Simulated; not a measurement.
## Lattice dynamics of BiN (model cell, started as rocksalt type)

Aim: the vibrations of BiN (model cell, started as rocksalt type), their spectra, and whether the structure is stable.

Calculated with an electronic-structure code; DFT LDA, scalar-relativistic, plane waves, PAW.

The structure was built from a prototype and need not be the compound's stable phase.

### Step 1. Starting point

Symmetry: Fm-3m, No. 225, cubic system. The conventional cell has a = 4.980 Å, b = 4.980 Å, c = 4.980 Å, α = 90.00°, β = 90.00°, γ = 90.00°. Bi has 6 N at 2.49 Å nearest. N has 6 Bi at 2.49 Å nearest. Farther neighbours and most contacts between anions are not listed.

### Step 2. Bringing the structure to rest, k-mesh 8×8×8

Harmonic phonons are second derivatives at a point where the forces vanish, and they are wanted at zero stress, so atoms and cell are relaxed first.

input.yaml

```yaml
crystal:
  lattice:
    - [0.0, 2.49, 2.49]
    - [2.49, 0.0, 2.49]
    - [2.49, 2.49, 0.0]
  atoms:
    - { symbol: Bi, position: [0.0, 0.0, 0.0] }
    - { symbol: "N", position: [0.5, 0.5, 0.5] }
kpoints:
  mp_grid: { grid: [8, 8, 8] }
hamiltonian:
  xc: lda
scf:
  occupations: { method: gaussian, width: 0.02 }
output:
  forces: true
  stress: true
  eigenvalues: true
  write_density: true
  write_potential: true
  elf: true
  volumetric_format: npy
relax:
  adjacent_minimum: "off"
  f_tol: 0.005
  max_steps: 80
  cell: { stress_tol: 0.05 }
```

On the command line:

```console
$ dft run input.yaml --threads 8 --pin off --max-ram 14336MiB --backend cpu --events-out ev --progress --plain --runs-dir out
```

Numbers of over 12 decimals in the logs are rounded to 6 here.

Log:

```text
Engine: dft, aarch64-unknown-linux-gnu
Pseudopotentials: kind: paw
Pseudopotential: Bi, paw, valence charge 15, recommended cutoff 420 eV (normal), Bi.paw
Pseudopotential: N, paw, valence charge 5, recommended cutoff 420 eV (normal), N.paw
Functional definition: SPW92
  exchange = slater_x
  correlation = pw_c
Crystal: 2 atoms, lattice volume = 30.876 Å³
Basis set: ecut = 420 eV, 609 PW (Γ)
Bands: 14, of which v1, the nominal top of the filled ones, is band 10 counted from 1 (9 counted from 0)
Symmetry: 48 space group operations
Space group: Fm-3m (ITA 225), of the structure as read, at distance tolerance 3.1e-5 Å
k-points: 29 of 512
Non-local potential: Bi, projectors of the file, l = 0: 2, l = 1: 2, l = 2: 2, l = 3: 2
Non-local potential: N, projectors of the file, l = 0: 2, l = 1: 2, l = 2: 1
PAW form: soft (Blöchl's): semilocal exchange-correlation on the pseudo side does not see the compensation charge
PAW frozen core: Bi, regenerated for the run's functional, and the local potential with it (the file was generated under x = pbe(κ = 0.804, μ = 0.219515), c = pbe(β = 0.066725))
PAW frozen core: N, regenerated for the run's functional, and the local potential with it (the file was generated under x = pbe(κ = 0.804, μ = 0.219515), c = pbe(β = 0.066725))
PAW one-centre angular grid: Bi, 590 points (default); XC on 64 Gauss nodes
PAW one-centre angular grid: N, 110 points (default); XC on 64 Gauss nodes
Initial density: superposition of atomic densities (neutral atoms: chi_scale 0, normalization atom), corrected by the library's trained network
Initial wavefunctions: pseudopotential atomic-orbital guess
Functional: x = slater, c = lda
SCF iter   1: F=—  HF=-12458.377294 eV  |F-HF|=—  |Δ(HF+E_count)|=         —  Δρ=1.93e-2  dr2=1.50e-1  ethr=1.77e-3  ⟨swp⟩=5.8  Hψ=2086  notcnv=0
preconditioner: auto → none  [insulator: Δε(μ)=0.589 eV  Ē_g=19.934 eV  σ=0.020 eV  W_gap=1.00  n_scr=14 (ndim 8)  ℏωp=29.9 eV  f_vac=0.000  D(μ)=0.00/eV (n_scr^D=0)  ε∞_Penn≈3.2]
SCF iter   2: F=—  HF=-12458.350970 eV  |F-HF|=—  |Δ(HF+E_count)|=   2.63e-2  Δρ=8.39e-3  dr2=3.07e-2  ethr=7.49e-4  ⟨swp⟩=1.9  Hψ=706  notcnv=0
SCF iter   3: F=—  HF=-12458.344340 eV  |F-HF|=—  |Δ(HF+E_count)|=   6.63e-3  Δρ=1.03e-3  dr2=2.55e-4  ethr=1.53e-4  ⟨swp⟩=2.0  Hψ=556  notcnv=0
SCF iter   4: F=—  HF=-12458.344315 eV  |F-HF|=—  |Δ(HF+E_count)|=   2.56e-5  Δρ=1.77e-4  dr2=6.20e-6  ethr=1.27e-6  ⟨swp⟩=2.6  Hψ=672  notcnv=0
SCF iter   5: F=—  HF=-12458.344305 eV  |F-HF|=—  |Δ(HF+E_count)|=   9.21e-6  Δρ=3.25e-5  dr2=1.12e-7  ethr=3.10e-8  ⟨swp⟩=2.1  Hψ=629  notcnv=0
SCF iter   6: F=-12458.344305 eV  HF=-12458.344305 eV  |F-HF|=1.83e-9  |Δ(HF+E_count)|=   4.54e-8  Δρ=2.99e-6  dr2=1.73e-9  ethr=5.00e-10  ⟨swp⟩=9.9  Hψ=2938  notcnv=0
SCF 1 converged in 6 iterations: F = -12458.344305 eV  dr2 = 1.73e-9
  greatest PAW one-centre occupation: 0.991 electrons in one spin orbital (limit 2), on the Bi atom at site 0 (counted from 0), in its partial waves of l = 2
relax step   1: F+E_penalty+E_count = -12458.34430542 eV  Δ(F+E_penalty+E_count) = +0.000e0 eV  max|allowed force component| = 8.612e-30 eV/Å  Δτ_max = 0.0000 Å  P = +6.484 GPa  Ω = 30.876 Å³  (6 SCF iters, dr2 threshold 1.00e-7 eV, accepted)
Crystal: 2 atoms, lattice volume = 34.045 Å³
Basis set: ecut = 420 eV, 645 PW (Γ)
Initial density: handed on by an earlier stage of this run
Initial wavefunctions: those handed on with the density
iter 1 solved again at ethr=4.08e-4 eV; its pass at ethr=3.10e-3 eV (dr2=8.15e-2 eV) is discarded
SCF iter   1: F=—  HF=-12458.329181 eV  |F-HF|=—  |Δ(HF+E_count)|=         —  Δρ=1.38e-2  dr2=8.15e-2  ethr=4.08e-4  ⟨swp⟩=1.0  Hψ=2852  notcnv=0
preconditioner: auto → none  [insulator: Δε(μ)=0.587 eV  Ē_g=19.392 eV  σ=0.020 eV  W_gap=1.00  n_scr=14 (ndim 8)  ℏωp=28.5 eV  f_vac=0.000  D(μ)=0.00/eV (n_scr^D=0)  ε∞_Penn≈3.2]
SCF iter   2: F=—  HF=-12458.315433 eV  |F-HF|=—  |Δ(HF+E_count)|=   1.37e-2  Δρ=5.53e-3  dr2=1.47e-2  ethr=4.08e-4  ⟨swp⟩=2.0  Hψ=498  notcnv=0
SCF iter   3: F=—  HF=-12458.312782 eV  |F-HF|=—  |Δ(HF+E_count)|=   2.65e-3  Δρ=6.96e-4  dr2=1.15e-4  ethr=7.36e-5  ⟨swp⟩=2.1  Hψ=567  notcnv=0
SCF iter   4: F=—  HF=-12458.312775 eV  |F-HF|=—  |Δ(HF+E_count)|=   6.95e-6  Δρ=2.01e-4  dr2=1.38e-5  ethr=5.77e-7  ⟨swp⟩=2.1  Hψ=633  notcnv=0
SCF iter   5: F=—  HF=-12458.312773 eV  |F-HF|=—  |Δ(HF+E_count)|=   1.92e-6  Δρ=3.12e-5  dr2=2.04e-7  ethr=6.90e-8  ⟨swp⟩=2.2  Hψ=606  notcnv=0
SCF iter   6: F=-12458.312773 eV  HF=-12458.312773 eV  |F-HF|=2.65e-8  |Δ(HF+E_count)|=   2.06e-8  Δρ=1.04e-5  dr2=3.10e-8  ethr=1.00e-9  ⟨swp⟩=9.9  Hψ=2931  notcnv=0
SCF 2 converged in 6 iterations: F = -12458.312773 eV  dr2 = 3.10e-8
relax step   2: F+E_penalty+E_count = -12458.31277326 eV  Δ(F+E_penalty+E_count) = +3.153e-2 eV  max|allowed force component| = 1.735e-29 eV/Å  Δτ_max = 0.0000 Å  P = -7.748 GPa  Ω = 34.045 Å³  energy of the carried Pulay correction = -7.203e-3 eV  (6 SCF iters, dr2 threshold 2.00e-7 eV, rejected (line search))
Crystal: 2 atoms, lattice volume = 32.243 Å³
iter 1 solved again at ethr=1.02e-4 eV; its pass at ethr=3.10e-3 eV (dr2=2.04e-2 eV) is discarded
SCF iter   1: F=—  HF=-12458.369620 eV  |F-HF|=—  |Δ(HF+E_count)|=         —  Δρ=7.20e-3  dr2=2.02e-2  ethr=1.02e-4  ⟨swp⟩=1.0  Hψ=2772  notcnv=0
preconditioner: auto → none  [insulator: Δε(μ)=0.499 eV  Ē_g=19.693 eV  σ=0.020 eV  W_gap=1.00  n_scr=14 (ndim 8)  ℏωp=29.2 eV  f_vac=0.000  D(μ)=0.00/eV (n_scr^D=0)  ε∞_Penn≈3.2]
SCF iter   2: F=—  HF=-12458.366021 eV  |F-HF|=—  |Δ(HF+E_count)|=   3.60e-3  Δρ=2.82e-3  dr2=3.54e-3  ethr=1.01e-4  ⟨swp⟩=2.0  Hψ=504  notcnv=0
SCF iter   3: F=—  HF=-12458.365350 eV  |F-HF|=—  |Δ(HF+E_count)|=   6.70e-4  Δρ=3.67e-4  dr2=3.65e-5  ethr=1.77e-5  ⟨swp⟩=2.0  Hψ=533  notcnv=0
SCF iter   4: F=—  HF=-12458.365347 eV  |F-HF|=—  |Δ(HF+E_count)|=   3.32e-6  Δρ=1.08e-4  dr2=3.80e-6  ethr=1.83e-7  ⟨swp⟩=2.6  Hψ=687  notcnv=0
SCF iter   5: F=—  HF=-12458.365321 eV  |F-HF|=—  |Δ(HF+E_count)|=   2.62e-5  Δρ=1.20e-5  dr2=2.28e-8  ethr=1.90e-8  ⟨swp⟩=2.1  Hψ=529  notcnv=0
SCF iter   6: F=—  HF=-12458.365340 eV  |F-HF|=—  |Δ(HF+E_count)|=   1.96e-5  Δρ=2.39e-6  dr2=1.10e-9  ethr=1.14e-10  ⟨swp⟩=2.0  Hψ=555  notcnv=0
SCF iter   7: F=-12458.365340 eV  HF=-12458.365340 eV  |F-HF|=1.82e-12  |Δ(HF+E_count)|=  2.51e-10  Δρ=1.62e-7  dr2=3.93e-12  ethr=1.00e-12  ⟨swp⟩=5.2  Hψ=2224  notcnv=0
SCF 3 converged in 7 iterations: F = -12458.365340 eV  dr2 = 3.93e-12
relax step   3: F+E_penalty+E_count = -12458.36534036 eV  Δ(F+E_penalty+E_count) = -2.103e-2 eV  max|allowed force component| = 5.456e-30 eV/Å  Δτ_max = 0.0000 Å  P = -0.547 GPa  Ω = 32.243 Å³  energy of the carried Pulay correction = -3.196e-3 eV  (7 SCF iters, accepted)
[...]
relax step   4: F+E_penalty+E_count = -12458.36580744 eV  Δ(F+E_penalty+E_count) = -4.671e-4 eV  max|allowed force component| = 4.076e-30 eV/Å  Δτ_max = 0.0000 Å  P = -0.009 GPa  Ω = 32.128 Å³  energy of the carried Pulay correction = -2.931e-3 eV  (6 SCF iters, dr2 threshold 2.00e-7 eV, accepted)
[...]
relax step   5: F+E_penalty+E_count = -12458.36930433 eV  Δ(F+E_penalty+E_count) = -3.497e-3 eV  max|allowed force component| = 4.602e-30 eV/Å  Δτ_max = 0.0000 Å  P = +0.135 GPa  Ω = 32.128 Å³  stress off target by 1.35e-1 GPa  SCF on the basis re-selected at this cell (its energy is not comparable with the rows above)  (6 SCF iters)
[...]
relax step   6: F+E_penalty+E_count = -12458.36924996 eV  Δ(F+E_penalty+E_count) = +5.437e-5 eV  max|allowed force component| = 2.393e-29 eV/Å  Δτ_max = 0.0000 Å  P = +0.002 GPa  Ω = 32.157 Å³  energy of the carried Pulay correction = -6.667e-5 eV  (6 SCF iters, accepted)
iter 1 solved again at ethr=1.23e-7 eV; its pass at ethr=3.10e-3 eV (dr2=2.46e-5 eV) is discarded
SCF iter   1: F=—  HF=-12458.369262 eV  |F-HF|=—  |Δ(HF+E_count)|=         —  Δρ=2.12e-6  dr2=1.74e-10  ethr=1.23e-7  ⟨swp⟩=3.1  Hψ=3396  notcnv=0
eigensolver tolerance schedule: the retry pair's looser diagonalisation over-reported the residual by 141341.53 of it (diagonalisation noise at an unbounded share of the residual, at the tolerance the schedule requests for it); recorded, not acted on — ethr = c·dr2/N_el stays at c = 1.0e-1
SCF iter   2: F=—  HF=-12458.369280 eV  |F-HF|=—  |Δ(HF+E_count)|=   1.77e-5  Δρ=1.49e-6  dr2=2.18e-10  ethr=1.00e-12  ⟨swp⟩=4.0  Hψ=1127  notcnv=0
iter 3 did not close the SCF: its close was put off for the readings that it lacked (scf_convergence_deferred on its scf_iter line)
SCF iter   3: F=-12458.369280 eV  HF=-12458.369280 eV  |F-HF|=5.46e-12  |Δ(HF+E_count)|=  2.36e-11  Δρ=4.45e-7  dr2=1.14e-11  ethr=1.00e-12  ⟨swp⟩=2.6  Hψ=631  notcnv=0
iter 4 did not close the SCF: its close was put off for the readings that it lacked (scf_convergence_deferred on its scf_iter line)
SCF iter   4: F=-12458.369280 eV  HF=-12458.369280 eV  |F-HF|=1.82e-12  |Δ(HF+E_count)|=  1.27e-11  Δρ=7.76e-8  dr2=1.16e-12  ethr=1.00e-12  ⟨swp⟩=1.0  Hψ=406  notcnv=0
iter 5 did not close the SCF: its close was put off for the readings that it lacked (scf_convergence_deferred on its scf_iter line)
SCF iter   5: F=-12458.369280 eV  HF=-12458.369280 eV  |F-HF|=3.64e-12  |Δ(HF+E_count)|=  3.64e-12  Δρ=3.79e-8  dr2=2.63e-13  ethr=1.00e-12  ⟨swp⟩=1.0  Hψ=406  notcnv=0
iter 6 did not close the SCF: its close was put off for the readings that it lacked (scf_convergence_deferred on its scf_iter line)
SCF iter   6: F=-12458.369280 eV  HF=-12458.369280 eV  |F-HF|=3.64e-12  |Δ(HF+E_count)|=  1.82e-12  Δρ=2.08e-8  dr2=8.06e-14  ethr=1.00e-12  ⟨swp⟩=1.0  Hψ=406  notcnv=0
SCF iter   7: F=-12458.369280 eV  HF=-12458.369280 eV  |F-HF|=1.82e-12  |Δ(HF+E_count)|=  1.82e-12  Δρ=8.17e-9  dr2=1.23e-14  ethr=1.00e-12  ⟨swp⟩=2.9  Hψ=1253  notcnv=0
SCF 7 converged in 7 iterations: F = -12458.369280 eV  dr2 = 1.23e-14
relax step   7: F+E_penalty+E_count = -12458.36927950 eV  Δ(F+E_penalty+E_count) = -2.954e-5 eV  max|allowed force component| = 2.209e-29 eV/Å  Δτ_max = 0.0000 Å  P = +0.003 GPa  Ω = 32.157 Å³  stress off target by 3.01e-3 GPa  SCF on the basis re-selected at this cell (its energy is not comparable with the rows above)  (7 SCF iters)
basis re-selected at this cell: Δ(F+E_penalty+E_count) = -2.954e-5 eV, ΔP = +0.001 GPa vs the last step (what re-selecting the basis moved, of the pressure what is left beyond the Pulay correction that the steps carried, after the strain that the cell walked since its last selection, with what the two solves' SCF thresholds leave and, on support functions, any second-order correction that the steps lacked; it is no m [...]
SCF converged after 7 iterations
Free energy (F): -12458.369280 eV
Harris-Foulkes:  -12458.369280 eV  (|F-HF|=1.82e-12)
Internal energy: -12458.369280 eV  (E = F + TS)
E sigma→0 (E₀):  -12458.369280 eV
Fermi energy:    13.627091 eV
--- Per-component energies (eV) ---
  E_band       = -24.569576
  E_kinetic    = 429.734487
  E_local      = -1368.797347  (includes V_loc(G=0)·N_el)
  E_nonlocal   = 614.280004
  E_hartree    = 414.995789
  E_xc         = -211.191546
  E_vxc        = -222.033034  (∫ρ·V_xc dr)
  E_paw        = -10469.470064  (= ΣΔE_a)
  E_vpaw       = -307.744829  (= ΣTr[D̂ρ^β])
  E_aug_tail   = -0.000434  (compensation charges beyond the density's cutoff)
  E_ewald      = -1867.995326
  E_core_change = 0.075159  (= ΣΔE_core)
  E_smearing   = -0.000000  (= −TS)
  E_closure    = -0.000000  (closes the sum)
  Σ components = -12458.369280   (vs F -12458.369280, Δ=0.00e0)
--- Forces (eV/Å), atoms counted from 1 ---
  atom   1  Bi    -0.00000000     0.00000000    -0.00000000
  atom   2  N      0.00000000    -0.00000000     0.00000000
  max |Σ_I F_I| component: 4.00e-29 eV/Å
--- Stress (GPa, compression-positive) ---
        0.003006      -0.000000      -0.000000
       -0.000000       0.003006      -0.000000
       -0.000000      -0.000000       0.003006
  P = ⅓ Tr σ = 0.0030 GPa (0.030 kbar)
--- Band table (eV; the first three rows and the last of 29) ---
  k-point 0: bands = [... 6 lower, 6.6278, 11.1880, 11.1880, 11.1880, 20.0922, 20.0922, 20.0922, 22.4262]
  k-point 1: bands = [... 6 lower, 5.9869, 11.2570, 11.2570, 11.5865, 18.3072, 19.2627, 19.2627, 21.6348]
  k-point 2: bands = [... 6 lower, 4.5264, 11.4530, 11.4530, 12.2636, 16.0512, 17.7878, 17.7878, 21.6112]
  k-point 28: bands = [... 6 lower, 3.2460, 7.6339, 7.6339, 12.8988, 15.9497, 18.0692, 18.0692, 24.1198]
--- Relaxed structure (5 steps of the walk, 4 accepted, 2 SCFs on fresh bases) ---
  F+E_penalty+E_count = -12458.36927950 eV   max|allowed force component| = 2.209e-29 eV/Å   (the final SCF, on the basis selected at the relaxed cell)
  cell:  # Å, volume = 32.1565 Å³
    - [0, 2.523944, 2.523944]
    - [2.523944, 0, 2.523944]
    - [2.523944, 2.523944, 0]
  atoms:
    - { symbol: Bi, position: [0, 0, 0] }
    - { symbol: N, position: [0.500000, 0.500000, 0.500000] }
```

The job ended after 1.6 s (8 threads of Arm Neoverse V2, shared host; peak memory 0.38 GiB; 7.3 s of CPU time).

Step by step:

```csv
step,energy less that of the first step (eV),largest force component (eV/Å),pressure (GPa),volume (Å³)
1,0.0000,0.0000,6.48,30.88
2,0.0315,0.0000,-7.75,34.04
3,-0.0210,0.0000,-0.55,32.24
4,-0.0215,0.0000,-0.01,32.13
5*,-0.0250,0.0000,0.13,32.13
6,-0.0249,0.0000,0.00,32.16
7*,-0.0250,0.0000,0.00,32.16
```

Relaxation steps marked * repeat the geometry before them on a plane-wave basis chosen anew for their cell, so energy and pressure can jump there. Relaxation step 2 was tried and not accepted.

Forces are held to the 48 operations that the run works with; a distortion that breaks them can't arise in this run.

```csv
"conventional cell, symmetrised",before,after,change
a (Å),4.980,5.048,+1.4 %
b (Å),4.980,5.048,+1.4 %
c (Å),4.980,5.048,+1.4 %
volume (Å³/atom),15.44,16.08,+4.1 %
```

Final coordinates:

```cif
data_structure
_symmetry_space_group_name_H-M 'P 1'
_symmetry_Int_Tables_number 1
_cell_length_a 3.5694
_cell_length_b 3.5694
_cell_length_c 3.5694
_cell_angle_alpha 60.000
_cell_angle_beta 60.000
_cell_angle_gamma 60.000
_cell_volume 32.16
loop_
_atom_site_label
_atom_site_type_symbol
_atom_site_fract_x
_atom_site_fract_y
_atom_site_fract_z
_atom_site_occupancy
Bi1 Bi 0.00000 0.00000 0.00000 1
N2 N 0.50000 0.50000 0.50000 1
```

This step gave:

```yaml
pressure: 0.003006 GPa
gap_on_the_k_mesh: 0.5126 eV
volume_per_atom: 16.08 Å³
direct_gap_on_mesh: 0.5126 eV
```

ELF in the ac plane of the conventional cell at fractional y = 0.000, with atoms of Bi and N within 0.2 Å of it. It is the smooth field of the valence electrons, not physical close to the nuclei.

Ten even steps from '0' (0.12) to '9' (0.78), each cell a mean:
```
02425976983330
34313799951243
32100244310123
43100233210024
98512443431379
69723300242598
29833301142595
99723421342499
76301344421157
22100122210012
44211477630134
13424999962342
11425962883330
```
Columns run along a (5.0 Å), rows up along c (5.0 Å), edges of the conventional cell, whose origin can differ from the input's. Atoms in or near the plane, at fractional coordinates: Bi at (0.00, 0.00), Bi at (0.50, 0.50), N at (0.50, 0.00), N at (0.00, 0.50).

Electrostatic potential energy in the ac plane of the conventional cell at fractional y = 0.000, with atoms of Bi and N within 0.2 Å of it. With pseudopotentials it is smooth inside the atoms' cores, unlike the true potential.

Ten even steps from '_' (-84 eV) to '@' (15 eV), each cell a mean:
```
__::**@@@@%%==--**@@@@%%==__
==**%%@@@@@@%%%%@@@@@@@@##==
%%%%@@@@@@@@@@@@@@@@@@@@@@%%
@@@@@@@@@@@@%%%%@@@@@@@@@@@@
%%@@@@@@@@##++==**%%@@@@@@%%
==**@@@@%%==____::**@@@@%%++
::++@@@@##--____..**@@@@##--
**%%@@@@%%++::..--##@@@@@@**
@@@@@@@@@@%%##**##@@@@@@@@@@
@@@@@@@@@@@@@@@@@@@@@@@@@@@@
**##@@@@@@@@@@@@@@@@@@@@%%##
..==##@@@@@@##**%%@@@@%%++::
__..**@@@@##--::++@@@@%%--__
```
Columns run along a (5.0 Å; values clipped at the 3rd and 97th percentile), rows up along c (5.0 Å), edges of the conventional cell, whose origin can differ from the input's. Atoms in or near the plane, at fractional coordinates: Bi at (0.00, 0.00), Bi at (0.50, 0.50), N at (0.50, 0.00), N at (0.00, 0.50).

Valence density in the ac plane of the conventional cell at fractional y = 0.000, with atoms of Bi and N within 0.2 Å of it. It is the smooth field of the valence electrons, not physical close to the nuclei.

Ten even steps from '_' (0.1 e/Å³) to '@' (7.5 e/Å³), each cell a mean:
```
%%++..____..--==::______--##
--::________....________..--
____________________________
____________________________
..________..----::________..
--::______--##%%++..____..--
==::______==%%@@**::____..==
::..______::++**==..______::
____________......__________
____________________________
..________________________..
**--..______::::..______::++
@@**::____..====::______==%%
```
Columns run along a (5.0 Å), rows up along c (5.0 Å), edges of the conventional cell, whose origin can differ from the input's. Atoms in or near the plane, at fractional coordinates: Bi at (0.00, 0.00), Bi at (0.50, 0.50), N at (0.50, 0.00), N at (0.00, 0.50).

In this step the volume went from 15.44 to 16.08 Å³/atom.

### Step 3. Relaxation, k-mesh 10×10×10

The relaxation is repeated from its end, on the mesh and smearing that suit the cell and gap now reached.

input.yaml, the sections that differ from step 2:

```yaml
crystal:
  lattice:
    - [0.0, 2.5239439741, 2.5239439741]
    - [2.5239439741, 0.0, 2.5239439741]
    - [2.5239439741, 2.5239439741, 0.0]
  atoms:
    - { symbol: Bi, position: [0.0, 0.0, 0.0] }
    - { symbol: "N", position: [0.5, 0.5, 0.5] }
kpoints:
  mp_grid: { grid: [10, 10, 10] }
output:
  forces: true
  stress: true
  eigenvalues: true
# hamiltonian, scf, relax: as in step 2
```

Log:

```text
[...]
Crystal: 2 atoms, lattice volume = 32.157 Å³
Basis set: ecut = 420 eV, 609 PW (Γ)
Bands: 14, of which v1, the nominal top of the filled ones, is band 10 counted from 1 (9 counted from 0)
Symmetry: 48 space group operations
[...]
k-points: 47 of 1000
[...]
k-point 46: bands = [... 6 lower, 3.3773, 7.2259, 8.0989, 12.3851, 16.5213, 17.9795, 18.2322, 22.8451]
--- Relaxed structure (3 steps of the walk, 2 accepted, 1 SCFs on fresh bases) ---
[...]
cell:  # Å, volume = 32.1288 Å³
    - [0, 2.523218, 2.523218]
    - [2.523218, 0, 2.523218]
    - [2.523218, 2.523218, 0]
  atoms:
    - { symbol: Bi, position: [0, 0, 0] }
    - { symbol: N, position: [0.500000, 0.500000, 0.500000] }
[key lines of the parts left out:]
SCF converged after 8 iterations
Free energy (F): -12458.357680 eV
Fermi energy:    13.628003 eV
P = ⅓ Tr σ = -0.0035 GPa (-0.035 kbar)
```

Elapsed: 1.1 s, on 8 threads; peak memory 0.39 GiB.

Little changed from the start: no atom moved by 0.005 Å and no cell edge by 0.1 %.

Numbers from this step:

| Quantity | Value |
| --- | --- |
| pressure | -0.003495 GPa |
| gap on the k-mesh | 0.1910 eV |
| volume per atom | 16.06 Å³ |
| direct gap on mesh | 0.2149 eV |

In this step the volume went from 16.08 to 16.06 Å³/atom.

(Continued in part 2 of 3.)

[Logs are printed without paths, hosts, clocks, repeated set-up lines and the standing remarks that a program may print on its own settings, such as how far it seeks lower states.]

[Hosts, paths, dates, database ids (printed as entryN), source tags and the programs' standing remarks are cut or masked in the printed files.]
